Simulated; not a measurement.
# The substitutional impurity Sn_Ga in GaN (F-43m) at charge 0, part 2 of 2

One charge state (0) of a substitutional impurity in GaN (F-43m), run in a cell of 54 host atoms with 1 Ga taken out and 1 Sn put in.

Plane-wave PAW DFT, r2SCAN; relaxation and single points of a defect supercell.

So far: Set-up; Relaxing the atoms, r2SCAN.

## (3) Single point on the relaxed structure

Level of this step: plane-wave PAW DFT, r2SCAN; single point of a neutral defect supercell on the structure relaxed with r2SCAN; PAW set soft_1.

This run also reports how far each state near the gap is spread, and the spin density at the nuclei.

q0_M1.point/input.yaml

```yaml
crystal:
  checkpoint: "../q0_M1.relax.run"
  host: checkpoint
basis:
  ecutwfc: 500
  xc_grid: 2
hamiltonian:
  xc: r2scan
  pseudopotentials: { kind: paw, paw: { folder: soft_1 } }
kpoints:
  mp_grid: { grid: [2, 2, 2], shift: [0.5, 0.5, 0.5] }
magnetization:
  spin_polarized: true
  initial_magnetization: 1
  spin_locking: { lock_magnetization: hard }
scf:
  occupations: { method: fixed }
  max_iter: 60
output:
  forces: true
  eigenvalues: true
  charged_corrections:
    epsilon: 6.0
    static_epsilon: 10.56
    defect_position: [0.333333, 0.666667, 0.666667]
  eigenstates: { localisation: true }
  populations: true
  efg: {}
  band_densities: [{ bands: [v1, v1] }, { bands: [c1, c1] }]
  write_density: true
  write_potential: true
  volumetric_format: npy
checkpoint:
  read: "../q0_M1.relax.run"
  write: "../q0_M1.point.run"
  compress: false
  write_wavefunctions: false
  write_every: 100000
```

On the command line:

```
$ dft run input.yaml --threads 4 --pin off --max-ram 7536MiB --backend cpu --events-out ev --progress --plain --runs-dir out
```

Numbers of over 12 decimals in the logs are rounded to 6 here.

Output:

```text
[...]
crystal.checkpoint: the structure is that of <dir>, a `relax` run, at its step 5: its result, under r2scan at a charge of 0 e; 54 atoms read, 0 with a starting moment; crystal.structure_sha256 for this input is
Sn: output.efg is read without spin–orbit coupling, which moves field gradients at and beside such atoms by some per cent and up to a factor of two; PAW files take it under magnetization.noncollinear and magnetization.spin_orbit
[...]
Crystal: 54 atoms, lattice volume = 614.353 Å³
Basis set: ecut = 500 eV, 15593 PW (Γ), exchange–correlation on 144×144×144 points (8 copies of the dense FFT grid, shifted against one another)
Bands: 298, of which v1, the nominal top of the filled ones, is band 244 counted from 1 (243 counted from 0)
Symmetry: 1 space group operations
[...]
k-points: 4 of 8 (time reversal used)
[...]
Stability of the state it starts from, as read at its close in the collinear treatment: not read, because the mixer in use, unlike msr1, does not test its closes by its own steps (another_mixer); its run was given moments
Starting moments: Σ|m| = 1 μB on 54 of 54 sites; this step starts from the density that it was given
[...]
SCF iter   1: F=—  HF=-115006.978872 eV  |F-HF|=—  |Δ(HF+E_count)|=         —  Δρ=1.46e-6 (↑1.42e-6 ↓1.46e-6)  dr2=3.21e-8  dr2_τ=1.37e-10  dr2_m=3.66e-11  M=1.000 μB ∫|m|=1.091 μB  β_m=1.20  ethr=2.09e-11  ⟨swp⟩=3.0  Hψ=5876  notcnv=0
[...]
SCF iter   2: F=-115006.978872 eV  HF=-115006.978872 eV  |F-HF|=2.18e-9  |Δ(HF+E_count)|=   1.67e-9  Δρ=1.05e-6 (↑1.05e-6 ↓1.05e-6)  dr2=1.84e-8  dr2_τ=8.02e-11  dr2_m=4.61e-12  M=1.000 μB ∫|m|=1.091 μB  ethr=6.60e-12  ⟨swp⟩=6.0  Hψ=10869  notcnv=0
SCF 1 converged in 2 iterations: F = -115006.978872 eV  dr2 = 1.84e-8
[...]
this state was not tested for a lower state beside it, because the mixer in use, unlike msr1, does not test its closes by its own steps (another_mixer; see scf.mixing.algorithm and scf.lower_state_search)
SCF converged after 2 iterations
Magnetization: 1.0000 μB (244.0000 up, 243.0000 down)
Absolute magnetization: 1.0676 μB (∫|ρ↑−ρ↓|, with the PAW one-centre terms)
[...]
Per-site moments (μB) at R_I (Å): [(0.000757286, 0.802906), (0.0095444, 0.802577), (0.000887283, 0.802775), [... 51 left out ...]
Free energy (F): -115006.978872 eV
[...]
Internal energy: -115006.978872 eV  (E = F + TS)
E sigma→0 (E₀):  -115006.978872 eV
Fermi energy:    12.754689 (↑ 13.115786, ↓ 9.608231) eV
[...]
--- Forces (eV/Å), atoms counted from 1 ---
  atom   1  Ga    -0.00005861    -0.00010067     0.00031197
  atom   2  N      0.00023716    -0.00031915    -0.00024760
  [... 15 atoms left out ...]
  atom  18  N     -0.00139040     0.00117285     0.00068668
  [... 2 atoms left out ...]
  atom  21  Ga    -0.00057248     0.00069285     0.00016579
  [... 1 atom left out ...]
  atom  23  Ga    -0.00018028     0.00118374     0.00059567
  [... 6 atoms left out ...]
  atom  30  N     -0.00048392     0.00042446    -0.00000084
  [... 3 atoms left out ...]
  atom  34  N     -0.00021772     0.00086295    -0.00028840
  atom  35  Sn     0.00170077    -0.00628363    -0.00205849
  atom  36  N      0.00066976     0.00165541     0.00146566
  [... 10 atoms left out ...]
  atom  47  Ga     0.00004243     0.00020487     0.00034816
  [... 3 atoms left out ...]
  atom  51  Ga     0.00042323     0.00143285     0.00004133
  [... 1 atom left out ...]
  atom  53  Ga    -0.00044822     0.00000915     0.00044490
  [... 1 atom left out ...]
  max |Σ_I F_I| component: 7.05e-3 eV/Å
--- PAW observables at the nuclei: V_zz in 10²¹ V/m², potentials from the cell's mean, atoms counted from 1 ---
  [... 34 lines on atoms farther from the defect left out ...]
  atom  18  N  V_zz =    +0.589639   η = 0.0840   by run symmetry: allowed
            electrostatic potential = -518.266372 V   contact ρ = 1413.750806 e/Å³   contact ρ_s (e/Å³): all electrons +1.579877, valence +1.594771
  [... 4 lines on atoms farther from the defect left out ...]
  atom  21  Ga V_zz =    -1.529764   η = 0.8839   by run symmetry: allowed
[...]
atom  23  Ga V_zz =    -1.490461   η = 0.9337   by run symmetry: allowed
[...]
atom  30  N  V_zz =    +0.586174   η = 0.0839   by run symmetry: allowed
[...]
atom  34  N  V_zz =    +0.587376   η = 0.0840   by run symmetry: allowed
[...]
atom  35  Sn V_zz =    +0.131557   η = 0.3861   by run symmetry: allowed
[...]
atom  36  N  V_zz =    +0.761310   η = 0.0007   by run symmetry: allowed
[...]
atom  47  Ga V_zz =    -1.531290   η = 0.8820   by run symmetry: allowed
[...]
atom  51  Ga V_zz =    -1.530956   η = 0.8781   by run symmetry: allowed
[...]
atom  53  Ga V_zz =    -1.491615   η = 0.9292   by run symmetry: allowed
[...]
--- Band table (eV; the first three rows and the last of 8) ---
[...]
[... further k-points left out ...]
--- Löwdin populations: 54 sites ---
  site symbol       q [e]    m [muB]
     0     Ga     12.1682     0.0049
     1      N      5.8077     0.0112
  [... 15 atoms left out ...]
    17      N      5.8509     0.0775
  [... 2 atoms left out ...]
    20     Ga     12.1853     0.0125
  [... 1 atom left out ...]
    22     Ga     12.1845     0.0122
  [... 6 atoms left out ...]
    29      N      5.8510     0.0778
  [... 3 atoms left out ...]
    33      N      5.8510     0.0778
    34     Sn     12.5662     0.0941
    35      N      5.8505     0.0761
  [... 10 atoms left out ...]
    46     Ga     12.1854     0.0125
  [... 3 atoms left out ...]
    50     Ga     12.1854     0.0125
  [... 1 atom left out ...]
    52     Ga     12.1846     0.0122
  [... 1 atom left out ...]
  spilling = 0.001731 (of n_electrons = 487.000000)
--- Band densities, each state counted as filled ---
  window                                       electrons  max residual (eV)  cut levels
  bands: [v1, v1]                    1.000000 + 1.000000             1.5e-5           0
  bands: [c1, c1]                    1.000000 + 1.000000             1.8e-5           0
```

Wall time 1.9 min (4 threads of Arm Neoverse V2, shared host); peak memory 4.8 GiB.

States next to the filling edge at the first k-point, on the run's own zero (eigenstates.tsv). The participation number counts the atoms that a state is spread over, of 54; bands count from 0.

```csv
spin,band,energy (eV),occupation,participation,largest share on,share
down,237,8.890,1.00,33.2,N10,0.05
down,238,8.896,1.00,31.4,N6,0.05
down,239,9.143,1.00,37.0,N42,0.04
down,240,9.143,1.00,37.0,N20,0.04
down,241,9.608,1.00,35.5,N2,0.04
down,242,9.608,1.00,35.5,N40,0.04
down,243,12.394,0.00,48.4,Sn35,0.05
down,244,13.879,0.00,21.3,Sn35,0.14
down,245,14.152,0.00,45.4,Sn35,0.06
down,246,14.235,0.00,46.1,Sn35,0.06
down,247,14.236,0.00,46.1,Sn35,0.06
up,238,8.865,1.00,31.2,N6,0.05
up,239,9.107,1.00,36.7,N20,0.04
up,240,9.107,1.00,36.7,N42,0.04
up,241,9.571,1.00,35.0,N2,0.04
up,242,9.571,1.00,35.0,N40,0.04
up,243,12.256,1.00,41.4,Sn35,0.07
up,244,13.646,0.00,20.6,Sn35,0.15
up,245,14.045,0.00,40.1,Sn35,0.08
up,246,14.141,0.00,40.5,Sn35,0.08
up,247,14.142,0.00,40.6,Sn35,0.08
up,248,14.466,0.00,51.2,Sn35,0.03
```

Löwdin populations of the atoms near the centre, and their excess over far atoms of the same element, which can also hold differences between inequivalent host sites (the log counts sites from 0):

```csv
atom,distance from the centre (Å),electrons,excess
Sn35,0.01,12.566,-
N34,2.07,5.851,0.042
N36,2.07,5.851,0.042
N30,2.07,5.851,0.042
N18,2.08,5.851,0.042
Ga51,3.21,12.185,0.017
Ga53,3.21,12.185,0.016
Ga47,3.21,12.185,0.017
```

The largest moments in the atoms' spheres: N30 0.07, N34 0.07, N18 0.07, N36 0.06, Sn35 0.03, N20 0.02 μB.

Isotropic hyperfine couplings from the contact spin densities (Fermi contact term with core polarisation, no dipolar part), the largest:

```csv
atom,isotope,distance from the centre (Å),contact spin density (e/Å³),A (MHz)
Sn35,119Sn,0.01,21.1,-5237.6
Ga29,69Ga,3.22,0.684,109.0
Ga33,69Ga,3.22,0.684,109.0
Ga17,69Ga,3.23,0.683,108.9
Ga23,69Ga,3.22,0.662,105.5
Ga31,69Ga,3.22,0.662,105.5
Ga53,69Ga,3.21,0.661,105.4
Ga11,69Ga,5.50,0.588,93.7
Ga15,69Ga,5.50,0.588,93.7
Ga27,69Ga,5.51,0.588,93.7
```

Spin density in the ac plane at fractional y = 0.667, through the centre, with atoms of Ga and Sn within 0.45 Å of it.

Ten even steps from '_' (-1.59 × 1e-2 e/Å³) to '@' (2.19 × 1e-2 e/Å³), each cell a mean:
```
--================--================--================
======++++++++++========++============================
==----====++**++====--================================
==========++####++--==================================
====####====##@@##====##**============================
====**@@**--**@@@@++--**%%++====++========++========++
======++==--==========--==++==========================
::====----==++==____--**==----====--::==============::
--========++##@@++..--@@@@**========----==============
======++++**##@@@@++==%%@@%%**++++====================
==========++******==--==++****++++====================
============++++==----==--==++++++====================
====++++======++==--++%%%%======++======++============
======++========++====**%%**==============++==========
============================--========================
::==============::::==============--::==============--
--================::====++==========----==============
======================================================
======================================================
======================================================
======================================================
======++==================================++==========
================--==================================--
::==============::::==============----==============--
```
Columns run along a (9.5 Å), rows up along c (9.5 Å). Atoms in or near the plane, at fractional coordinates: Ga at (0.00, 0.01), Ga at (0.00, 0.33), Ga at (0.00, 0.67), Ga at (0.33, 0.01), Ga at (0.33, 0.33), Sn at (0.33, 0.67), Ga at (0.67, 0.00), Ga at (0.67, 0.33), Ga at (0.67, 0.67).

Valence density in the ac plane at fractional y = 0.667, through the centre, with atoms of Ga and Sn within 0.45 Å of it. It is the smooth field of the valence electrons, not physical close to the nuclei.

Ten steps, logarithmic in the rise over the least value, from '0' (0 e/Å³) to '9' (36 e/Å³), each cell a mean:
```
863100025873100026873100026
332000001332100001332100001
111100000111100000111100000
122100000112110000112110000
122211111112221000122221000
112221233212221122112221122
521111356531111246522221246
952111257763111148962111159
973000136764100025873100026
332000012443100001342100002
111100000121100000111100000
122110000111100000112110000
122211000112211000122221000
112221112112221112112221122
521221246421221246521221246
962111159962111148962111159
873100026973100026973100026
332100002442100001342100001
111100000111100000111100000
112110000122110000122110000
122221000122221000122221000
112221122112221122112221122
521221257622221246521221257
962111159962111159962111159
```
Columns run along a (9.5 Å), rows up along c (9.5 Å). Atoms in or near the plane, at fractional coordinates: Ga at (0.00, 0.01), Ga at (0.00, 0.33), Ga at (0.00, 0.67), Ga at (0.33, 0.01), Ga at (0.33, 0.33), Sn at (0.33, 0.67), Ga at (0.67, 0.00), Ga at (0.67, 0.33), Ga at (0.67, 0.67).

Electrostatic potential energy in the ac plane at fractional y = 0.667, through the centre, with atoms of Ga and Sn within 0.45 Å of it. With pseudopotentials it is smooth inside the atoms' cores, unlike the true potential.

Values in eV, 13 rows by 16 columns, each cell a mean:
```
30  6  9 11  6 27 17  5 12  6 21 29  3 11  9 12
 7  6 10 11 11  8  5  9 12 12  9  6  7 12 12 11
 9  3  8  5  1  5  8  4 10  6  7  9  1  9  7  6
16  6  9  0 -1  6 -1  8  8  7 30 12  6  8  4 29
44  7 10  6 -2 23  0  2 11  5 34 39  4 11  6 27
 7  4 10 12  7 -1 -3  2 11 11  7  7  4 11 12  7
11  5 10 11  9 10  8  8 11  9 11  9  5 11 10 10
 8  4  5  5  9 10  6  4  8  4 13  6  3  7  3 14
44  7 10  7 22 48 16  8 10  7 45 34  5 11  5 36
17  5  9 12  6 16 11  5 12  9 10 18  3 10 11  7
10  6 11 11 11 10  6  9 12 11 11  8  7 11 11 11
 7  2  4  6  5  7  5  1  8  4  6  7  0  7  4  7
33  5 10  6 25 43 11  9  9 10 44 21  7 10  5 40
```
Columns run along a (9.5 Å; values clipped at the 3rd and 97th percentile), rows up along c (9.5 Å). Atoms in or near the plane, at fractional coordinates: Ga at (0.00, 0.01), Ga at (0.00, 0.33), Ga at (0.00, 0.67), Ga at (0.33, 0.01), Ga at (0.33, 0.33), Sn at (0.33, 0.67), Ga at (0.67, 0.00), Ga at (0.67, 0.33), Ga at (0.67, 0.67).

## (4) Outcome

| Quantity | Value |
| --- | --- |
| charge | 0 |
| total moment | 1.00 μB, locked in the input |
| energy gained in the first finished relaxation of this state as set up | 1.92 eV, from the randomly displaced start |
| largest displacement from the ideal sites | 0.13 Å |
| neighbours of Sn35 | N 2.07, N 2.07, N 2.07, N 2.07, Ga 3.22, Ga 3.22, Ga 3.22, Ga 3.22, Ga 3.22, Ga 3.22, Ga 3.22, Ga 3.22, Ga 3.22, Ga 3.22 Å |
| move of Sn35 off its site | 0.00 Å |
| states at the filling edge | highest filled above lowest empty |
| largest moment in an atom's sphere | 0.07 μB on N30; 3 others come within a tenth of that |

**Reading.** At charge 0 the cell relaxes by 1.92 eV from its start (a figure that depends in part on that start) in its first finished relaxation; after the last one (r2SCAN) atoms stand up to 0.13 Å from the ideal sites. The energy fell by 1.916 eV from the randomly displaced start; against the sites as typed, N36 ends farthest off, by 0.13 Å, once the mean shift is taken out. Under r2SCAN at a 2×2×2 shifted mesh, the highest filled level lies above the lowest empty one, over k-points or spin channels, which fixed occupations don't describe. What this leaves open: r2SCAN makes the gap too small and tends to spread out bound carriers; spin–orbit coupling, which can matter with heavy atoms, is left out.

[Logs are printed without paths, hosts, clocks, repeated set-up lines and the standing remarks that a program may print on its own settings, such as how far it seeks lower states.]

[Hosts, paths, dates, database ids (printed as entryN), source tags and the programs' standing remarks are cut or masked in the printed files.]

[A defect's name tells the site on which it was built; relaxed atoms can leave that site.]

[For some hosts the program warned that the k-mesh of the response run may be too coarse for force constants and the static dielectric constant; such warnings are not shown here.]
